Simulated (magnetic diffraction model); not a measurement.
# MgNi4S5 below its ordering temperature

Space group Immm (no. 71), a = 3.7060 Å, b = 5.1810 Å, c = 18.8790 Å.

| site | atom | x | y | z |
| --- | --- | --- | --- | --- |
| 4i | Ni | 1/2 | 1/2 | 0.9004 |
| 4i | Ni | 0 | 0 | 0.8001 |
| 4j | S | 1/2 | 0 | 0.6977 |
| 4j | S | 0 | 1/2 | 0.6017 |
| 2d | S | 0 | 1/2 | 0 |
| 2a | Mg | 0 | 0 | 0 |

This is a made-up structure (elements placed in a structure type, unrelaxed), so the numbers test the method and describe no known phase.

Only Ni is taken to order (form factors of Ni2+); orders and moment sizes are assumed, and not adapted to the symmetry. Radiation: neutrons of λ = 2.567 Å, 8° to 70°; isotropic B of 0.48 Å² (Ni), 0.57 Å² (S) and 0.48 Å² (Mg). Simulated constant-wavelength pattern: nuclear and magnetic terms add, the magnetic one as |2.695 fm × Σ f S⊥ exp(2πi Q·r) exp(−B s²)|², summed over all Q at one angle with the factor 1/(sin²θ cos θ). For collinear order S is the moment m, which repeats by lattice and centring translations R with the sign exp(−2πi k·R). Free-ion form factors, Sears's scattering lengths of 1992, no absorption; a label names one of the reflections at its angle. The strongest nuclear line in the range is 100, and lines under 0.2 are left out.

Above the ordering temperature:

```tsv
2θ (°)	index	I
15.63	(0 0 2)	3.7
29.77	(0 1 1)	2.3
31.56	(0 0 4)	1.1
37.43	(0 1 3)	1.5
41.33	(1 0 1)	1.1
47.40	(1 0 3)	1.0
48.15	(0 0 6)	0.3
49.75	(0 1 5)	36.8
50.40	(1 1 0)	35.9
53.10	(1 1 2)	1.4
58.06	(1 0 5)	100.0
59.40	(0 2 0)	48.2
60.70	(1 1 4)	1.0
61.83	(0 2 2)	0.6
64.89	(0 1 7)	0.5
65.90	(0 0 8)	0.3
68.83	(0 2 4)	0.6
```

Below it (cell unchanged):

```tsv
2θ (°)	I
15.63	3.7
25.83	1.0
29.27	10.9
29.77	2.3
31.56	1.1
34.30	5.6
37.43	1.5
41.33	1.1
47.40	1.0
48.15	0.3
49.11	0.2
49.75	36.8
50.40	35.9
51.18	3.7
53.10	1.4
54.50	2.8
58.06	100.0
59.40	48.2
60.70	1.0
61.83	0.6
62.85	0.4
64.89	0.5
65.90	0.3
66.88	1.9
68.83	0.6
69.73	1.6
```

**Question.** Check that the new lines index with k = (1/2 1/2 1), then choose among these models:
A. collinear moments along [101], 1.68 μB on Ni; signs + at (1/2, 1/2, 0.9004), + at (0, 0, 0.8001), − at (1/2, 1/2, 0.6999), − at (0, 0, 0.5996)
B. collinear moments along [101], 1.68 μB on Ni; signs + at (1/2, 1/2, 0.9004), + at (0, 0, 0.8001), + at (1/2, 1/2, 0.6999), + at (0, 0, 0.5996)
C. collinear moments along [001], 1.68 μB on Ni; signs + at (1/2, 1/2, 0.9004), + at (0, 0, 0.8001), + at (1/2, 1/2, 0.6999), + at (0, 0, 0.5996)
D. collinear moments along [001], 1.68 μB on Ni; signs + at (1/2, 1/2, 0.9004), + at (0, 0, 0.8001), − at (1/2, 1/2, 0.6999), − at (0, 0, 0.5996)

The new lines index as (1/2 1/2 1) at 25.83°, (1/2 -1/2 2) at 29.27°, (1/2 1/2 3) at 34.30° and (1/2 3/2 2) at 51.18°, that is as H ± k with k = (1/2 1/2 1), one of 2 inequivalent arms of its star (k and −k counted as one), which a powder can't tell apart. Half indices mean that the moments reverse under translations with k·R a half-integer, and the magnetic cell has twice the primitive volume.

Magnetic intensity, observed (below minus above) and for each model:

| 2θ (°) | index | observed | A | B | C | D |
| --- | --- | --- | --- | --- | --- | --- |
| 24.59 | (1/2 -1/2 0) | <0.2 | <0.2 | 18.5 | 18.9 | <0.2 |
| 29.27 | (1/2 -1/2 2) | 10.9 | 10.8 | 1.1 | 1.1 | 10.9 |
| 34.30 | (1/2 1/2 3) | 5.6 | 5.7 | 0.6 | 0.6 | 5.6 |
| 47.29 | (1/2 1/2 5) | <0.2 | <0.2 | 2.5 | 2.4 | <0.2 |
| 48.41 | (1/2 3/2 0) | <0.2 | <0.2 | 4.0 | 4.0 | <0.2 |
| 51.18 | (1/2 3/2 2) | 3.7 | 3.7 | 0.4 | 0.4 | 3.7 |
| 54.50 | (1/2 -3/2 3) | 2.8 | 2.8 | 0.3 | 0.3 | 2.8 |
| 64.36 | (1/2 -3/2 5) | <0.2 | <0.2 | 2.3 | 2.3 | <0.2 |

Model D matches.

The absence at (1/2 -1/2 0) is telling: the sublattices cancel there.

The structure used: k = (1/2 1/2 1), collinear moments along [001], 1.68 μB on Ni; signs + at (1/2, 1/2, 0.9004), + at (0, 0, 0.8001), − at (1/2, 1/2, 0.6999), − at (0, 0, 0.5996).

[Logs are printed without paths, hosts, clocks, repeated set-up lines and the standing remarks that a program may print on its own settings, such as how far it seeks lower states.]
